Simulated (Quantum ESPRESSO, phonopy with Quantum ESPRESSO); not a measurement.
**HfO2 (Fm-3m): a volume series of phonon spectra**

Wanted: mode Grüneisen parameters of HfO2 and a free-energy fit over volumes.

Main program and level: Quantum ESPRESSO 7.5; DFT LDA, scalar-relativistic, plane waves, GBRV ultrasoft pseudopotentials.

This is a report of a sequence of runs, with most program output left out.

## 1. Set-up

Symmetry: Fm-3m, No. 225, cubic system. Conventional cell: a = 5.115 Å, b = 5.115 Å, c = 5.115 Å, α = 90.00°, β = 90.00°, γ = 90.00°. Hf has 8 O at 2.21 Å nearest. O has 4 Hf at 2.21 Å nearest. Farther neighbours and most contacts between anions are not listed.

## 2. A first coarse run

Before spending time, one coarse run tells the gap and the pressure of the starting cell.

Input file probe.in:

```
&control
   calculation = 'scf'
   prefix = 'x'
   outdir = './tmp'
   pseudo_dir = './pseudo'
   tprnfor = .true.
   tstress = .true.
   verbosity = 'high'
/
&system
   ibrav = 0
   nat = 3
   ntyp = 2
   ecutwfc = 45.0
   ecutrho = 270.0
   occupations = 'smearing'
   smearing = 'gaussian'
   degauss = 0.01
/
&electrons
   conv_thr = 1.0d-07
   mixing_beta = 0.7
   electron_maxstep = 100
/
ATOMIC_SPECIES
 Hf    178.4900  Hf.upf
 O      15.9990  O.upf
CELL_PARAMETERS angstrom
     0.000000000    2.557500000    2.557500000
     2.557500000    0.000000000    2.557500000
     2.557500000    2.557500000    0.000000000
ATOMIC_POSITIONS crystal
 Hf     0.000000000   0.000000000   0.000000000
 O      0.250000000   0.250000000   0.250000000
 O      0.750000000   0.750000000   0.750000000
K_POINTS automatic
 6 6 6 0 0 0
```

Command:

```bash
OMP_NUM_THREADS=1 mpirun -n 8 pw.x -nk 8 -in probe.in > probe.out
```

Run time: 2.5 s. Hardware: 8 MPI ranks of Arm Neoverse V1, shared host; 18 s of CPU time.

A gap read on the k-mesh alone can miss the band edges.

Numbers from this step:

| Property | Result |
| --- | --- |
| volume per atom | 11.15 Å³ |
| pressure | -18.44 GPa |
| gap on the k-mesh | 3.554 eV |

The start is under -18 GPa at this level and looks like an insulator or semiconductor on this mesh.

## 3. Relaxation

Phonons are second derivatives about a minimum, so cell and atoms are relaxed first, inside the symmetry of the start.

Input file relax.in:

```
&control
   calculation = 'vc-relax'
   prefix = 'x'
   outdir = './tmp'
   pseudo_dir = './pseudo'
   tprnfor = .true.
   tstress = .true.
   forc_conv_thr = 2.0d-05
   etot_conv_thr = 1.0d-07
   nstep = 40
/
&system
   ibrav = 0
   nat = 3
   ntyp = 2
   ecutwfc = 45.0
   ecutrho = 270.0
   occupations = 'fixed'
   nbnd = 14
/
&electrons
   conv_thr = 1.0d-11
   mixing_beta = 0.7
   electron_maxstep = 100
/
&ions
/
&cell
   press_conv_thr = 0.1
/
ATOMIC_SPECIES
 Hf    178.4900  Hf.upf
 O      15.9990  O.upf
CELL_PARAMETERS angstrom
     0.000000000    2.557500000    2.557500000
     2.557500000    0.000000000    2.557500000
     2.557500000    2.557500000    0.000000000
ATOMIC_POSITIONS crystal
 Hf     0.000000000   0.000000000   0.000000000
 O      0.250000000   0.250000000   0.250000000
 O      0.750000000   0.750000000   0.750000000
K_POINTS automatic
 8 8 8 0 0 0
```

Command:

```bash
OMP_NUM_THREADS=1 mpirun -n 8 pw.x -nk 8 -in relax.in > relax.out
```

Run time: 15 s. Hardware: 8 MPI ranks.

The steps of the relaxation:

```
step  energy less that of the first step (eV)  largest force (eV/Å)  volume (Å³)
   1                                   0.0000                0.0000        33.46
   2                                  -0.1346                0.0000        30.41
   3                                  -0.1469                0.0000        31.13
   4                                  -0.1471                0.0000        31.05
   5                                  -0.1471                0.0000        31.05
   6                                  -0.1418                0.0000        31.05
```

```
conventional cell, symmetrised  before  after  change
                         a (Å)   5.115  4.989  -2.5 %
                         b (Å)   5.115  4.989  -2.5 %
                         c (Å)   5.115  4.989  -2.5 %
              volume (Å³/atom)   11.15  10.35  -7.2 %
```

The relaxed structure:

```
CELL_PARAMETERS angstrom
0.00000 2.49463 2.49463
2.49463 0.00000 2.49463
2.49463 2.49463 0.00000
ATOMIC_POSITIONS crystal
Hf 0.00000 0.00000 0.00000
O 0.25000 0.25000 0.25000
O 0.75000 0.75000 0.75000
```

This step gave:

```
volume per atom   : 10.35 Å³
pressure          : -0.005 GPa
gap on the k-mesh : 3.748 eV
```

After the last step pw.x solved the final cell once more on a basis chosen for it, which moves the energy without moving the atoms.

## 4. Self-consistent run

A tight ground state at this cell gives the energy of this member; its pressure is the stress at this cutoff, which can carry an offset from the finite basis.

Input file scf.in:

```
&control
   calculation = 'scf'
   prefix = 'x'
   outdir = './tmp'
   pseudo_dir = './pseudo'
   tprnfor = .true.
   tstress = .true.
/
&system
   ibrav = 0
   nat = 3
   ntyp = 2
   ecutwfc = 45.0
   ecutrho = 270.0
   occupations = 'fixed'
   nbnd = 14
/
&electrons
   conv_thr = 1.0d-12
   mixing_beta = 0.7
   electron_maxstep = 100
/
ATOMIC_SPECIES
 Hf    178.4900  Hf.upf
 O      15.9990  O.upf
CELL_PARAMETERS angstrom
     0.000000000    2.494631224    2.494631224
     2.494631224    0.000000000    2.494631224
     2.494631224    2.494631224    0.000000000
ATOMIC_POSITIONS crystal
 Hf     0.000000000   0.000000000   0.000000000
 O      0.250000000   0.250000000   0.250000000
 O      0.750000000   0.750000000   0.750000000
K_POINTS automatic
 8 8 8 0 0 0
```

Command:

```bash
OMP_NUM_THREADS=1 mpirun -n 8 pw.x -nk 8 -in scf.in > scf.out
```

Elapsed: 3.7 s, on 8 MPI ranks; 29 s of CPU time.

On a basis chosen for the relaxed cell the pressure is -0.005 GPa, small enough for phonons.

## 5. Zone-centre response

In a polar crystal the Born charges and ε∞ give the long-range dipole term that a finite supercell misses. They are those of this k-mesh and were not tested on a denser one; where the gap is small they converge slowly, and the LO modes with them.

Input file ph.in:

```
phonons
&inputph
   prefix = 'x'
   outdir = './tmp'
   fildyn = 'x.dyn'
   tr2_ph = 1.0d-18
   epsil = .true.
/
0.000000000 0.000000000 0.000000000
```

scf.in is that of step 4.

Command:

```bash
OMP_NUM_THREADS=1 mpirun -n 8 ph.x -nk 8 -in ph.in > ph.out
```

The job ended after 65 s (8 MPI ranks).

ε∞:

```
5.28 0.00 0.00
0.00 5.28 0.00
0.00 0.00 5.28
```

Born charge (rows field, columns displacement), before the sum rule (e), principal values of the symmetric part by kind of site:

```
atom  atoms with these values    low  middle   high   mean
 Hf1                        1   5.54    5.54   5.54   5.54
  O2                        2  -2.77   -2.77  -2.77  -2.77
```

In full for Hf1:

```
5.54 0.00 0.00
0.00 5.54 0.00
0.00 0.00 5.54
```

The Born charges sum to zero within 0.0011 e; the rest is removed before use. Acoustic frequencies in this log differ from zero by the error of the sum rule, which ph.x does not impose.

## 6. A displaced supercell

One atom (for the harmonic constants) or a pair of atoms (for the cubic ones) is moved by a few hundredths of an ångström; the forces on all atoms give a column of force constants. The threshold is tight because the forces are small.

System of this step: HfO2. The structure is orthorhombic, space group Imm2 (No. 44). Conventional cell: a = 7.056 Å, b = 9.979 Å, c = 7.056 Å, α = 90.00°, β = 90.00°, γ = 90.00°. Nearest to Hf lie 8 O at 2.14 to 2.18 Å. Nearest to Hf lie 8 O at 2.16 Å. Hf has 8 O at 2.16 Å nearest. O has 4 Hf at 2.14 to 2.16 Å nearest. Farther neighbours and most contacts between anions are not listed.

Input file disp-00001.in:

```
&control
   calculation = 'scf'
   prefix = 'x'
   outdir = './tmp'
   pseudo_dir = './pseudo'
   tprnfor = .true.
   disk_io = 'none'
/
&system
   ibrav = 0
   nat = 24
   ntyp = 2
   ecutwfc = 45.0
   ecutrho = 270.0
   occupations = 'fixed'
   nbnd = 98
/
&electrons
   conv_thr = 1.0d-11
   mixing_beta = 0.7
   electron_maxstep = 100
/
ATOMIC_SPECIES
 Hf    178.4900  Hf.upf
 O      15.9990  O.upf
CELL_PARAMETERS angstrom
     0.000000000    4.989262448    4.989262448
     4.989262448    0.000000000    4.989262448
     4.989262448    4.989262448    0.000000000
ATOMIC_POSITIONS crystal
 Hf     0.002834514   0.000000000   0.000000000
 Hf     0.500000000   0.000000000   0.000000000
 Hf     0.000000000   0.500000000   0.000000000
 Hf     0.500000000   0.500000000   0.000000000
 Hf     0.000000000   0.000000000   0.500000000
 Hf     0.500000000   0.000000000   0.500000000
 Hf     0.000000000   0.500000000   0.500000000
 Hf     0.500000000   0.500000000   0.500000000
 O      0.125000000   0.125000000   0.125000000
 O      0.625000000   0.125000000   0.125000000
 O      0.125000000   0.625000000   0.125000000
 O      0.625000000   0.625000000   0.125000000
 O      0.125000000   0.125000000   0.625000000
 O      0.625000000   0.125000000   0.625000000
 O      0.125000000   0.625000000   0.625000000
 O      0.625000000   0.625000000   0.625000000
 O      0.375000000   0.375000000   0.375000000
 O      0.875000000   0.375000000   0.375000000
 O      0.375000000   0.875000000   0.375000000
 O      0.875000000   0.875000000   0.375000000
 O      0.375000000   0.375000000   0.875000000
 O      0.875000000   0.375000000   0.875000000
 O      0.375000000   0.875000000   0.875000000
 O      0.875000000   0.875000000   0.875000000
K_POINTS automatic
 3 3 3 0 0 0
```

Command:

```bash
OMP_NUM_THREADS=1 mpirun -n 4 pw.x -nk 4 -in disp-00001.in > disp-00001.out
```

It took 2.4 min on 4 MPI ranks; 9.5 min of CPU time.

This step gave:

```
gap on the k-mesh : 3.747 eV
```

Force by atom:

```
atom  x (eV/Å)  y (eV/Å)  z (eV/Å)   size
 Hf1     0.000    -0.234    -0.234  0.332
 Hf2     0.000     0.134     0.134  0.189
 Hf3     0.065    -0.065     0.068  0.115
 Hf4    -0.065     0.068    -0.065  0.115
 Hf5     0.065     0.068    -0.065  0.115
 Hf6    -0.065    -0.065     0.068  0.115
 Hf7     0.000     0.003     0.003  0.004
 Hf8     0.000    -0.005    -0.005  0.007
  O9    -0.005     0.018     0.018  0.026
 O10     0.010     0.012     0.012  0.020
 O11     0.000     0.022     0.023  0.032
 O12     0.000    -0.015    -0.014  0.020
 O13     0.000     0.023     0.022  0.032
 O14     0.000    -0.014    -0.015  0.020
 O15    -0.016     0.001     0.001  0.016
 O16     0.016     0.001     0.001  0.016
 O17     0.016     0.001     0.001  0.016
 O18    -0.016     0.001     0.001  0.016
 O19     0.000    -0.015    -0.014  0.020
 O20     0.000     0.022     0.023  0.032
 O21     0.000    -0.014    -0.015  0.020
 O22     0.000     0.023     0.022  0.032
 O23     0.005     0.018     0.018  0.026
 O24    -0.010     0.012     0.012  0.020
```

At this level the gap is 3.75 eV on the k-mesh of the self-consistent run, which can miss the band edges.

## 7. A displaced supercell

disp-00002.in, as its differences from disp-00001.in of step 6:

```diff
@@ -30,3 +30,3 @@
 ATOMIC_POSITIONS crystal
- Hf     0.002834514   0.000000000   0.000000000
+ Hf     0.000000000   0.000000000   0.000000000
  Hf     0.500000000   0.000000000   0.000000000
@@ -38,3 +38,3 @@
  Hf     0.500000000   0.500000000   0.500000000
- O      0.125000000   0.125000000   0.125000000
+ O      0.127834514   0.125000000   0.125000000
  O      0.625000000   0.125000000   0.125000000
```

Command:

```bash
OMP_NUM_THREADS=1 mpirun -n 4 pw.x -nk 4 -in disp-00002.in > disp-00002.out
```

It took 3.4 min on 4 MPI ranks; 14 min of CPU time.

## 8. Phonons, V/V0 1

This step: DFT LDA, scalar-relativistic, plane waves, GBRV ultrasoft pseudopotentials (phonopy with Quantum ESPRESSO 4.10.0 / 7.5).

Elapsed: 3.4 min, on 8 threads; 23 min of CPU time.

Numbers from this step:

- point group: m-3m
- highest frequency: 715.9 cm⁻¹
- lowest frequency on the path: -206 cm⁻¹

Phonopy, LO-TO term from ph.x's tensors. Phonon branches along the path, in cm⁻¹:

```
    point  branch 1  branch 2  branch 3  branch 4  branch 5  branch 6  branch 7  branch 8  branch 9
        Γ         0         0         0       263       263       605       605       605       640
  halfway        81        81       198       309       309       414       602       602       681
        X      -206       107       107       263       331       331       585       585       716
  halfway      -169       108       123       252       340       344       581       588       707
        U        79       109       154       224       365       375       568       598       685
jump to K        80       109       154       224       365       375       568       598       685
  halfway       101       102       170       296       431       513       518       617       629
        Γ         0         0         0       263       263       605       605       605       640
  halfway        86        86       148       360       360       567       567       568       622
        L        97        97       205       426       426       522       539       539       611
  halfway       105       153       200       321       329       472       523       630       635
        W       111       194       194       205       206       491       491       655       655
  halfway      -126       109       136       243       303       390       562       606       699
        X      -206       107       107       263       331       331       585       585       716
```

The modes has structure finer than the step of the table below, so its rows give means over 25 cm⁻¹, whole bins alone (the curve runs from -210 to 747 cm⁻¹). Peaks (cm⁻¹: height): Hf 103.1: 0.0495, 199.4: 0.0215; O 325.8: 0.0155, 602.5: 0.0297.

Phonopy on the run's constants, 19x19x19 mesh, Gaussian sigma 6.8 cm⁻¹. The modes by wavenumber; means over each step; values in 1/cm⁻¹/cell:

```
wavenumber (cm⁻¹)       Hf        O
             -175        0   4.4e-4
             -150        0   3.5e-4
             -125        0   5.8e-4
             -100        0   3.6e-4
              -75        0   2.6e-4
              -50        0   2.0e-4
              -25   9.4e-7   2.4e-4
                0   2.0e-5   7.8e-6
               25   2.9e-4   1.7e-4
               50  0.00165   3.8e-4
               75  0.00897  0.00106
              100   0.0377   8.2e-4
              125   0.0175   9.8e-4
              150   0.0112  0.00138
              175   0.0108  0.00205
              200   0.0179  0.00228
              225  0.00784  0.00291
              250  0.00326  0.00334
              275   4.6e-4  0.00658
              300   3.2e-4   0.0123
              325   2.4e-4   0.0149
              350   1.6e-4   0.0121
              375   1.2e-4   0.0108
              400   9.8e-5   0.0109
              425   7.7e-5   0.0105
              450   6.9e-5  0.00891
              475   6.6e-5  0.00872
              500   3.0e-5  0.00648
              525   2.0e-5   0.0114
              550   2.0e-5   0.0136
              575   2.9e-5   0.0154
              600   7.5e-5   0.0263
              625   4.6e-4   0.0235
              650   4.4e-4   0.0149
              675   1.6e-4  0.00909
              700   4.4e-5  0.00494
              725   8.8e-7   5.9e-4
```

No LO-TO term. Modes at Γ, with each element's share of the kinetic energy:

```
mode  frequency (cm⁻¹)  symmetry  Hf %  O %
   1               0.0       T1u    85   15
   2               0.0       T1u    85   15
   3               0.0       T1u    85   15
   4             263.2       T1u    15   85
   5             263.2       T1u    15   85
   6             263.2       T1u    15   85
   7             604.8       T2g     0  100
   8             604.8       T2g     0  100
   9             604.8       T2g     0  100
```

Displacements in mode 4 (263.2 cm⁻¹), the largest set to 1:
```
Hf1 -0.18 -0.08 -0.07
O2   1.00  0.44  0.40
O3   1.00  0.44  0.40
```

Displacements in mode 9 (604.8 cm⁻¹), the largest set to 1:
```
Hf1  0.00  0.00  0.00
O2  -0.03 -1.00  0.60
O3   0.03  1.00 -0.60
```

The lowest frequency on the path is -206 cm⁻¹, so the cell is unstable here and gives no valid free energy.

The time given is that of the 2 pw.x runs on displaced cells behind this step.

## 9. Self-consistent run, V/V0 1.015

This step: DFT LDA, scalar-relativistic, plane waves, GBRV ultrasoft pseudopotentials (Quantum ESPRESSO 7.5).

System of this step: HfO2. The structure is cubic, space group Fm-3m (No. 225). The conventional cell has a = 5.014 Å, b = 5.014 Å, c = 5.014 Å, α = 90.00°, β = 90.00°, γ = 90.00°. Hf has 8 O at 2.17 Å nearest. Nearest to O lie 4 Hf at 2.17 Å. Farther neighbours and most contacts between anions are not listed.

Edit scf.in of step 5 so:

```diff
@@ -26,5 +26,5 @@
 CELL_PARAMETERS angstrom
-     0.000000000    2.494631224    2.494631224
-     2.494631224    0.000000000    2.494631224
-     2.494631224    2.494631224    0.000000000
+     0.000000000    2.507042529    2.507042529
+     2.507042529    0.000000000    2.507042529
+     2.507042529    2.507042529    0.000000000
 ATOMIC_POSITIONS crystal
```

Command:

```bash
OMP_NUM_THREADS=1 mpirun -n 8 pw.x -nk 8 -in scf.in > scf.out
```

The job ended after 3.4 s (8 MPI ranks).

At this level the gap is 3.71 eV on the k-mesh of the self-consistent run, which can miss the band edges.

## 10. Zone-centre response

ph.in is that of step 5.

scf.in is that of step 9.

Command:

```bash
OMP_NUM_THREADS=1 mpirun -n 8 ph.x -nk 8 -in ph.in > ph.out
```

Elapsed: 66 s, on 8 MPI ranks.

ε∞:

```
5.29 0.00 0.00
0.00 5.29 0.00
0.00 0.00 5.29
```

The Born charges sum to zero within 0.0011 e; the rest is removed before use. Acoustic frequencies in this log differ from zero by the error of the sum rule, which ph.x does not impose.

## 11. A displaced supercell

System of this step: HfO2. It takes space group Imm2 (No. 44, orthorhombic). Conventional cell: a = 7.091 Å, b = 10.028 Å, c = 7.091 Å, α = 90.00°, β = 90.00°, γ = 90.00°. Nearest to Hf lie 8 O at 2.15 to 2.19 Å. Hf has 8 O at 2.17 Å nearest. Nearest to Hf lie 8 O at 2.17 Å. O has 4 Hf at 2.15 to 2.17 Å nearest. Farther neighbours and most contacts between anions are not listed.

Edit disp-00001.in of step 6 so:

```diff
@@ -26,7 +26,7 @@
 CELL_PARAMETERS angstrom
-     0.000000000    4.989262448    4.989262448
-     4.989262448    0.000000000    4.989262448
-     4.989262448    4.989262448    0.000000000
+     0.000000000    5.014085058    5.014085058
+     5.014085058    0.000000000    5.014085058
+     5.014085058    5.014085058    0.000000000
 ATOMIC_POSITIONS crystal
- Hf     0.002834514   0.000000000   0.000000000
+ Hf     0.002820482   0.000000000   0.000000000
  Hf     0.500000000   0.000000000   0.000000000
```

Command:

```bash
OMP_NUM_THREADS=1 mpirun -n 4 pw.x -nk 4 -in disp-00001.in > disp-00001.out
```

Elapsed: 2.4 min, on 4 MPI ranks; 9.7 min of CPU time.

## 12. Phonons, V/V0 1.015

This step: DFT LDA, scalar-relativistic, plane waves, GBRV ultrasoft pseudopotentials (phonopy with Quantum ESPRESSO 4.10.0 / 7.5).

Run time: 3.3 min. Hardware: 8 threads.

The lowest frequency on the path is -217 cm⁻¹, so the cell is unstable here and gives no valid free energy. The highest zone-centre mode (no LO–TO term) moved by -2.3 % for a volume change of +1.5 %.

The time given is that of the 2 pw.x runs on displaced cells behind this step.

## 13. Ground state at this cell, V/V0 0.985

This step: DFT LDA, scalar-relativistic, plane waves, GBRV ultrasoft pseudopotentials (Quantum ESPRESSO 7.5).

System of this step: HfO2. Symmetry: Fm-3m, No. 225, cubic system. Conventional cell: a = 4.964 Å, b = 4.964 Å, c = 4.964 Å, α = 90.00°, β = 90.00°, γ = 90.00°. Hf has 8 O at 2.15 Å nearest. O has 4 Hf at 2.15 Å nearest. Farther neighbours and most contacts between anions are not listed.

Edit scf.in of step 10 so:

```diff
@@ -26,5 +26,5 @@
 CELL_PARAMETERS angstrom
-     0.000000000    2.507042529    2.507042529
-     2.507042529    0.000000000    2.507042529
-     2.507042529    2.507042529    0.000000000
+     0.000000000    2.482095177    2.482095177
+     2.482095177    0.000000000    2.482095177
+     2.482095177    2.482095177    0.000000000
 ATOMIC_POSITIONS crystal
```

Command:

```bash
OMP_NUM_THREADS=1 mpirun -n 8 pw.x -nk 8 -in scf.in > scf.out
```

Run time: 4 s. Hardware: 8 MPI ranks.

The run ends at a pressure of 4.51 GPa.

## 14. Born charges and dielectric tensor

ph.in is that of step 10.

scf.in is that of step 13.

Command:

```bash
OMP_NUM_THREADS=1 mpirun -n 8 ph.x -nk 8 -in ph.in > ph.out
```

It took 63 s on 8 MPI ranks.

The Born charges sum to zero within 0.0012 e; the rest is removed before use. Acoustic frequencies in this log differ from zero by the error of the sum rule, which ph.x does not impose.

## 15. A displaced supercell

System of this step: HfO2. The structure is orthorhombic, space group Imm2 (No. 44). Conventional cell: a = 7.020 Å, b = 9.928 Å, c = 7.020 Å, α = 90.00°, β = 90.00°, γ = 90.00°. Nearest to Hf lie 8 O at 2.13 to 2.17 Å. Hf has 8 O at 2.15 Å nearest. Nearest to Hf lie 8 O at 2.15 Å. Nearest to O lie 4 Hf at 2.13 to 2.15 Å. Farther neighbours and most contacts between anions are not listed.

Edit disp-00001.in of step 11 so:

```diff
@@ -26,7 +26,7 @@
 CELL_PARAMETERS angstrom
-     0.000000000    5.014085058    5.014085058
-     5.014085058    0.000000000    5.014085058
-     5.014085058    5.014085058    0.000000000
+     0.000000000    4.964190354    4.964190354
+     4.964190354    0.000000000    4.964190354
+     4.964190354    4.964190354    0.000000000
 ATOMIC_POSITIONS crystal
- Hf     0.002820482   0.000000000   0.000000000
+ Hf     0.002848830   0.000000000   0.000000000
  Hf     0.500000000   0.000000000   0.000000000
```

Command:

```bash
OMP_NUM_THREADS=1 mpirun -n 4 pw.x -nk 4 -in disp-00001.in > disp-00001.out
```

Wall time 2.4 min (4 MPI ranks).

(Continued in part 2 of 2.)

[Logs are printed without paths, hosts, clocks, repeated set-up lines and the standing remarks that a program may print on its own settings, such as how far it seeks lower states.]

[Hosts, paths, dates, database ids (printed as entryN), source tags and the programs' standing remarks are cut or masked in the printed files.]

[A step with changed settings may run another functional than the one named; its input shows which.]

[Of the runs on displaced cells, only some may be shown.]
